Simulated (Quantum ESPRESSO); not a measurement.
# CrO2: parallel and opposed starts, part 2 of 3

Does CrO2 prefer parallel or opposed moments, or none?

Quantum ESPRESSO 7.5; PBE with U = 3.5 eV on Cr d (ortho-atomic projectors); plane waves with GBRV 1.5 PBE potentials, no spin-orbit coupling.

So far, absolute magnetization (μB): step 2 (start 1: ferro ++) 5.96.

### 3. Run 2, typed as antiferro q=(0,1/2,1/2) +−+−

This order needs a doubled cell of 12 atoms. The wavevector q is in fractions of the reciprocal vectors of the crystal's primitive cell, as the cells of these inputs are built from it; moments change sign between cells as cos(2π q·R).

File pw.in:

```
&CONTROL
  calculation = 'scf'
  prefix = 'pwscf'
  outdir = './tmp'
  pseudo_dir = './pseudo'
  disk_io = 'nowf'
/
&SYSTEM
  ibrav = 0
  celldm(1) = 8
  nat = 12
  ntyp = 3
  ecutwfc = 40
  ecutrho = 280
  nbnd = 68
  occupations = 'smearing'
  smearing = 'fd'
  degauss = 0.00367493
  nspin = 2
  starting_magnetization(1) = 0.2143
  starting_magnetization(2) = -0.2143
  starting_magnetization(3) = 0
/
&ELECTRONS
  conv_thr = 2.4d-08
  electron_maxstep = 150
  mixing_beta = 0.3
/
ATOMIC_SPECIES
Cr1    51.9961 cr_pbe_v1.5.uspp.F.UPF
Cr2    51.9961 cr_pbe_v1.5.uspp.F.UPF
O      15.9990 o_pbe_v1.2.uspp.F.UPF
CELL_PARAMETERS alat
   1.0443098996213    0.0000000000000    0.0000000000000
   0.0000000000000    2.0886197992426    0.0000000000000
   0.0000000000000    1.0443098996213    0.6890413881917
ATOMIC_POSITIONS crystal
Cr1     0.0000000000    0.0000000000    0.0000000000
Cr2     0.0000000000    0.5000000000    0.0000000000
Cr1     0.5000000000    0.0000000000    0.5000000000
Cr2     0.5000000000    0.5000000000    0.5000000000
O       0.3010000000    0.1505000000    0.0000000000
O       0.3010000000    0.6505000000    0.0000000000
O       0.1990000000    0.1505000000    0.5000000000
O       0.1990000000    0.6505000000    0.5000000000
O       0.6990000000    0.3495000000    0.0000000000
O       0.6990000000    0.8495000000    0.0000000000
O       0.8010000000    0.8495000000    0.5000000000
O       0.8010000000    0.3495000000    0.5000000000
K_POINTS automatic
8 4 8 0 0 0
HUBBARD {ortho-atomic}
U Cr1-3d 3.5000
U Cr2-3d 3.5000
```

Command:

```bash
> OMP_NUM_THREADS=1 mpirun -n 4 pw.x -nk 4 -in pw.in > pw.out
```

Output:

```text
[banner, memory and clock lines left out]
Program PWSCF v.7.5 starts

     Message from routine setup:
     using ibrav=0 with symmetry is DISCOURAGED, use correct ibrav instead

     bravais-lattice index     =            0
     lattice parameter (alat)  =       8.0000  a.u.
     unit-cell volume          =     769.4919 (a.u.)^3
     number of atoms/cell      =           12
     number of atomic types    =            3
     number of electrons       =       104.00
     number of Kohn-Sham states=           68
     kinetic-energy cutoff     =      40.0000  Ry
     charge density cutoff     =     280.0000  Ry
     scf convergence threshold =      2.4E-08
     mixing beta               =       0.3000
     number of iterations used =            8  plain     mixing
     Exchange-correlation= SLA  PW   PBE  PBE
                           (   1   4   3   4   0   0   0)
     Hubbard projectors: ortho-atomic
     Hubbard parameters of DFT+U (Dudarev formulation) in eV:
     U(Cr1-3d) =  3.5000
     U(Cr2-3d) =  3.5000

     Internal variables: lda_plus_u =T, lda_plus_u_kind = 0

     Internal variables: orbital_resolved =F, hub_pot_fix =F, apply_U = F

     celldm(1)=   8.000000  celldm(2)=   0.000000  celldm(3)=   0.000000
     celldm(4)=   0.000000  celldm(5)=   0.000000  celldm(6)=   0.000000

     crystal axes: (cart. coord. in units of alat)
               a(1) = (   1.044310   0.000000   0.000000 )
               a(2) = (   0.000000   2.088620   0.000000 )
               a(3) = (   0.000000   1.044310   0.689041 )

     reciprocal axes: (cart. coord. in units 2 pi/alat)
               b(1) = (  0.957570  0.000000  0.000000 )
               b(2) = (  0.000000  0.478785 -0.725646 )
               b(3) = (  0.000000  0.000000  1.451292 )

     PseudoPot. # 1 for Cr read from file:
     cr_pbe_v1.5.uspp.F.UPF
     Pseudo is Ultrasoft + core correction, Zval = 14.0

     PseudoPot. # 2 for Cr read from file:
     cr_pbe_v1.5.uspp.F.UPF
     Pseudo is Ultrasoft + core correction, Zval = 14.0

     PseudoPot. # 3 for O  read from file:
     o_pbe_v1.2.uspp.F.UPF
     Pseudo is Ultrasoft + core correction, Zval =  6.0

     atomic species   valence    mass     pseudopotential
     Cr1              14.00    51.99610     Cr( 1.00)
     Cr2              14.00    51.99610     Cr( 1.00)
     O                 6.00    15.99900     O ( 1.00)

     Starting magnetic structure
     atomic species   magnetization
     Cr1             0.214
     Cr2            -0.214
     O               0.000

      4 Sym. Ops., with inversion, found ( 2 have fractional translation)

   Cartesian axes

     site n.     atom                  positions (alat units)
         1        Cr1    tau(   1) = (   0.0000000   0.0000000   0.0000000  )
         2        Cr2    tau(   2) = (   0.0000000   1.0443099   0.0000000  )
         3        Cr1    tau(   3) = (   0.5221549   0.5221549   0.3445207  )
         4        Cr2    tau(   4) = (   0.5221549   1.5664648   0.3445207  )
         5        O      tau(   5) = (   0.3143373   0.3143373   0.0000000  )
         6        O      tau(   6) = (   0.3143373   1.3586472   0.0000000  )
         7        O      tau(   7) = (   0.2078177   0.8364922   0.3445207  )
         8        O      tau(   8) = (   0.2078177   1.8808021   0.3445207  )
         9        O      tau(   9) = (   0.7299726   0.7299726   0.0000000  )
        10        O      tau(  10) = (   0.7299726   1.7742825   0.0000000  )
        11        O      tau(  11) = (   0.8364922   2.2964375   0.3445207  )
        12        O      tau(  12) = (   0.8364922   1.2521276   0.3445207  )

     number of k points=    90  Fermi-Dirac smearing, width (Ry)=  0.0037
                       cart. coord. in units 2pi/alat
        k(    1) = (   0.0000000   0.0000000   0.0000000), wk =   0.0039062
        k(    2) = (   0.0000000   0.0000000   0.1814115), wk =   0.0078125
        k(    3) = (   0.0000000   0.0000000   0.3628229), wk =   0.0078125
        k(    4) = (   0.0000000   0.0000000   0.5442344), wk =   0.0078125
        k(    5) = (   0.0000000   0.0000000  -0.7256458), wk =   0.0039062
        [... 85 further k-points ...]

     Dense  grid:    60937 G-vectors     FFT dimensions: (  48,  90,  54)

     Smooth grid:    26327 G-vectors     FFT dimensions: (  36,  72,  48)

     Check: negative core charge=   -0.000008
     Generating pointlists ...
     new r_m :   0.1834 (alat units)  1.4670 (a.u.) for type    1
     new r_m :   0.1834 (alat units)  1.4670 (a.u.) for type    2
     new r_m :   0.1834 (alat units)  1.4670 (a.u.) for type    3

     Initial potential from superposition of free atoms

     starting charge      99.9999, renormalised to     104.0000

     negative rho (up, down):  2.927E-03 2.927E-03

     STARTING HUBBARD OCCUPATIONS:

     =================== HUBBARD OCCUPATIONS ===================
     ------------------------ ATOM    1 ------------------------
     Tr[ns(  1)] (up, down, total) =   3.40000  0.00000  3.40000
     Atomic magnetic moment for atom   1 =   3.40000
     [... lines left out ...]
     ------------------------ ATOM    2 ------------------------
     Tr[ns(  2)] (up, down, total) =   0.00000  3.40000  3.40000
     Atomic magnetic moment for atom   2 =  -3.40000
     [... lines left out ...]
     ------------------------ ATOM    3 ------------------------
     Tr[ns(  3)] (up, down, total) =   3.40000  0.00000  3.40000
     Atomic magnetic moment for atom   3 =   3.40000
     [... lines left out ...]
     ------------------------ ATOM    4 ------------------------
     Tr[ns(  4)] (up, down, total) =   0.00000  3.40000  3.40000
     Atomic magnetic moment for atom   4 =  -3.40000
     [... lines left out ...]
     Number of occupied Hubbard levels =   13.6000

     Atomic wfc used for Hubbard projectors are orthogonalized

     Starting wfcs are   72 randomized atomic wfcs

     Self-consistent Calculation

     iteration #  1     ecut=    40.00 Ry     beta= 0.30
     Davidson diagonalization with overlap
     ethr =  1.00E-02,  avg # of iterations =  2.7

     =================== HUBBARD OCCUPATIONS ===================
     ------------------------ ATOM    1 ------------------------
     Tr[ns(  1)] (up, down, total) =   2.51071  0.40047  2.91118
     Atomic magnetic moment for atom   1 =   2.11023
     [... lines left out ...]
     ------------------------ ATOM    2 ------------------------
     Tr[ns(  2)] (up, down, total) =   0.40049  2.51062  2.91110
     Atomic magnetic moment for atom   2 =  -2.11013
     [... lines left out ...]
     ------------------------ ATOM    3 ------------------------
     Tr[ns(  3)] (up, down, total) =   2.51071  0.40047  2.91118
     Atomic magnetic moment for atom   3 =   2.11023
     [... lines left out ...]
     ------------------------ ATOM    4 ------------------------
     Tr[ns(  4)] (up, down, total) =   0.40049  2.51062  2.91110
     Atomic magnetic moment for atom   4 =  -2.11013
     [... lines left out ...]
     Number of occupied Hubbard levels =   11.6446

     negative rho (up, down):  4.125E-03 4.125E-03

     total energy              =    -958.43596407 Ry
     estimated scf accuracy    <       7.07013634 Ry

     total magnetization       =     0.00 Bohr mag/cell
     absolute magnetization    =     8.86 Bohr mag/cell

     iteration #  2     ecut=    40.00 Ry     beta= 0.30
     Davidson diagonalization with overlap
     ethr =  6.80E-03,  avg # of iterations =  2.3

     negative rho (up, down):  4.029E-03 4.029E-03

     total energy              =    -959.70398223 Ry
     estimated scf accuracy    <       1.50638323 Ry

     total magnetization       =     0.00 Bohr mag/cell
     absolute magnetization    =    10.94 Bohr mag/cell

     [... further iterations left out ...]

     iteration # 20     ecut=    40.00 Ry     beta= 0.30
     Davidson diagonalization with overlap
     ethr =  2.55E-10,  avg # of iterations =  2.0

     negative rho (up, down):  5.835E-03 5.836E-03

     total energy              =    -960.04378210 Ry
     estimated scf accuracy    <       0.00000015 Ry

     total magnetization       =    -0.00 Bohr mag/cell
     absolute magnetization    =     9.79 Bohr mag/cell

     iteration # 21     ecut=    40.00 Ry     beta= 0.30
     Davidson diagonalization with overlap
     ethr =  1.44E-10,  avg # of iterations =  2.0

     negative rho (up, down):  5.835E-03 5.835E-03

     Magnetic moment per site  (integrated on atomic sphere of radius R)
     atom   1 (R=0.183)  charge= 10.5120  magn=  1.8077
     atom   2 (R=0.183)  charge= 10.5120  magn= -1.8077
     atom   3 (R=0.183)  charge= 10.5120  magn=  1.8077
     atom   4 (R=0.183)  charge= 10.5120  magn= -1.8077
     atom   5 (R=0.183)  charge=  5.2441  magn= -0.0771
     atom   6 (R=0.183)  charge=  5.2441  magn=  0.0771
     atom   7 (R=0.183)  charge=  5.2441  magn= -0.0771
     atom   8 (R=0.183)  charge=  5.2441  magn=  0.0771
     atom   9 (R=0.183)  charge=  5.2441  magn=  0.0771
     atom  10 (R=0.183)  charge=  5.2441  magn= -0.0771
     atom  11 (R=0.183)  charge=  5.2441  magn= -0.0771
     atom  12 (R=0.183)  charge=  5.2441  magn=  0.0771

     End of self-consistent calculation

     =================== HUBBARD OCCUPATIONS ===================
     ------------------------ ATOM    1 ------------------------
     Tr[ns(  1)] (up, down, total) =   3.12185  0.88203  4.00388
     Atomic magnetic moment for atom   1 =   2.23983
     [... lines left out ...]
     ------------------------ ATOM    2 ------------------------
     Tr[ns(  2)] (up, down, total) =   0.88202  3.12183  4.00385
     Atomic magnetic moment for atom   2 =  -2.23981
     [... lines left out ...]
     ------------------------ ATOM    3 ------------------------
     Tr[ns(  3)] (up, down, total) =   3.12185  0.88203  4.00388
     Atomic magnetic moment for atom   3 =   2.23983
     [... lines left out ...]
     ------------------------ ATOM    4 ------------------------
     Tr[ns(  4)] (up, down, total) =   0.88202  3.12183  4.00385
     Atomic magnetic moment for atom   4 =  -2.23981
     [... lines left out ...]
     Number of occupied Hubbard levels =   16.0155

     Number of k-points >= 100: set verbosity='high' to print the bands.

     the Fermi energy is    10.1892 ev

!    total energy              =    -960.04378314 Ry
     estimated scf accuracy    <       0.00000002 Ry
     smearing contrib. (-TS)   =      -0.00027346 Ry
     internal energy E=F+TS    =    -960.04350968 Ry

     The total energy is F=E-TS. E is the sum of the following terms:
     one-electron contribution =    -404.45724943 Ry
     hartree contribution      =     255.02392670 Ry
     xc contribution           =    -148.08115389 Ry
     ewald contribution        =    -663.27270673 Ry
     Hubbard energy            =       0.74367367 Ry

     total magnetization       =     0.00 Bohr mag/cell
     absolute magnetization    =     9.79 Bohr mag/cell

     convergence has been achieved in  21 iterations
```

Wall time 5.1 min (4 MPI ranks of Intel Xeon 6975P-C (Granite Rapids), shared host); peak memory 1.4 GiB.

Spin moment in the atom's sphere by atom:

```
atom  spin moment in the atom's sphere (μB)
 Cr1                                   1.81
 Cr2                                  -1.81
 Cr3                                   1.81
 Cr4                                  -1.81
  O5                                  -0.08
  O6                                   0.08
  O7                                  -0.08
  O8                                   0.08
  O9                                   0.08
 O10                                  -0.08
 O11                                  -0.08
 O12                                   0.08
```

Numbers from this step:

```yaml
smearing_term_ts: 0.003721 eV
magnetization: 0 μB
absolute_magnetization: 9.787 μB
final_state: antiferromagnetic
```

### 4. Start 3: antiferro q=(1/2,1/2,1/2) +−+−

This order needs a doubled cell of 12 atoms.

File pw.in:

```
&CONTROL
  calculation = 'scf'
  prefix = 'pwscf'
  outdir = './tmp'
  pseudo_dir = './pseudo'
  disk_io = 'nowf'
/
&SYSTEM
  ibrav = 0
  celldm(1) = 8
  nat = 12
  ntyp = 3
  ecutwfc = 40
  ecutrho = 280
  nbnd = 68
  occupations = 'smearing'
  smearing = 'fd'
  degauss = 0.00367493
  nspin = 2
  starting_magnetization(1) = 0.2143
  starting_magnetization(2) = -0.2143
  starting_magnetization(3) = 0
/
&ELECTRONS
  conv_thr = 2.4d-08
  electron_maxstep = 150
  mixing_beta = 0.3
/
ATOMIC_SPECIES
Cr1    51.9961 cr_pbe_v1.5.uspp.F.UPF
Cr2    51.9961 cr_pbe_v1.5.uspp.F.UPF
O      15.9990 o_pbe_v1.2.uspp.F.UPF
CELL_PARAMETERS alat
   2.0886197992426    0.0000000000000    0.0000000000000
   1.0443098996213    1.0443098996213    0.0000000000000
   1.0443098996213    0.0000000000000    0.6890413881917
ATOMIC_POSITIONS crystal
Cr1     0.0000000000    0.0000000000    0.0000000000
Cr2     0.5000000000    0.0000000000    0.0000000000
Cr1     0.7500000000    0.5000000000    0.5000000000
Cr2     0.2500000000    0.5000000000    0.5000000000
O       0.0000000000    0.3010000000    0.0000000000
O       0.5000000000    0.3010000000    0.0000000000
O       0.4490000000    0.8010000000    0.5000000000
O       0.9490000000    0.8010000000    0.5000000000
O       0.0000000000    0.6990000000    0.0000000000
O       0.5000000000    0.6990000000    0.0000000000
O       0.0510000000    0.1990000000    0.5000000000
O       0.5510000000    0.1990000000    0.5000000000
K_POINTS automatic
4 8 8 0 0 0
HUBBARD {ortho-atomic}
U Cr1-3d 3.5000
U Cr2-3d 3.5000
```

Output:

```text
     [... lines left out ...]
Program PWSCF v.7.5 starts
     [... lines left out ...]
     number of atoms/cell      =           12
     [... lines left out ...]
     number of electrons       =       104.00
     number of Kohn-Sham states=           68
     kinetic-energy cutoff     =      40.0000  Ry
     charge density cutoff     =     280.0000  Ry
     scf convergence threshold =      2.4E-08
     [... lines left out ...]
      8 Sym. Ops. (no inversion) found ( 4 have fractional translation)
     [... lines left out ...]
     number of k points=    39  Fermi-Dirac smearing, width (Ry)=  0.0037
     [... lines left out ...]
     iteration # 17     ecut=    40.00 Ry     beta= 0.30
     [... lines left out ...]
     Magnetic moment per site  (integrated on atomic sphere of radius R)
     atom   1 (R=0.183)  charge= 10.5128  magn=  1.8129
     atom   2 (R=0.183)  charge= 10.5128  magn= -1.8129
     atom   3 (R=0.183)  charge= 10.5128  magn=  1.8129
     atom   4 (R=0.183)  charge= 10.5128  magn= -1.8130
     atom   5 (R=0.183)  charge=  5.2446  magn= -0.0792
     atom   6 (R=0.183)  charge=  5.2446  magn=  0.0792
     atom   7 (R=0.183)  charge=  5.2446  magn= -0.0792
     atom   8 (R=0.183)  charge=  5.2445  magn=  0.0792
     atom   9 (R=0.183)  charge=  5.2446  magn= -0.0792
     atom  10 (R=0.183)  charge=  5.2446  magn=  0.0792
     atom  11 (R=0.183)  charge=  5.2446  magn= -0.0792
     atom  12 (R=0.183)  charge=  5.2445  magn=  0.0792
     [... lines left out ...]
     Tr[ns(  1)] (up, down, total) =   3.12644  0.87841  4.00486
     [... lines left out ...]
     Tr[ns(  2)] (up, down, total) =   0.87842  3.12647  4.00488
     [... lines left out ...]
     Tr[ns(  3)] (up, down, total) =   3.12644  0.87841  4.00486
     [... lines left out ...]
     Tr[ns(  4)] (up, down, total) =   0.87842  3.12647  4.00488
     [... lines left out ...]
     the Fermi energy is    10.1669 ev
!    total energy              =    -960.04489680 Ry
     estimated scf accuracy    <       0.00000001 Ry
     smearing contrib. (-TS)   =      -0.00022850 Ry
     [... lines left out ...]
     total magnetization       =    -0.00 Bohr mag/cell
     absolute magnetization    =     9.82 Bohr mag/cell
     convergence has been achieved in  17 iterations
```

Elapsed: 2.5 min, on 4 MPI ranks; peak memory 1.1 GiB; 10 min of CPU time.

Spin moment in the atom's sphere by atom:

```
atom  spin moment in the atom's sphere (μB)
 Cr1                                   1.81
 Cr2                                  -1.81
 Cr3                                   1.81
 Cr4                                  -1.81
  O5                                  -0.08
  O6                                   0.08
  O7                                  -0.08
  O8                                   0.08
  O9                                  -0.08
 O10                                   0.08
 O11                                  -0.08
 O12                                   0.08
```

Read from the output:

```
smearing term TS       : 0.003109 eV
magnetization          : 0 μB
absolute magnetization : 9.818 μB
final state            : antiferromagnetic
```

(Continued in part 3 of 3.)

[Logs and program files are shortened in this print: banners, set-up blocks, solver, clock and traceback lines can be left out without a mark of their own.]

[Logs are printed without paths, hosts, clocks, repeated set-up lines and the standing remarks that a program may print on its own settings, such as how far it seeks lower states.]

[Hosts, paths, dates, database ids (printed as entryN), source tags and the programs' standing remarks are cut or masked in the printed files.]

[Where a cell is said to come from a database of computed structures, the database is the Materials Project.]
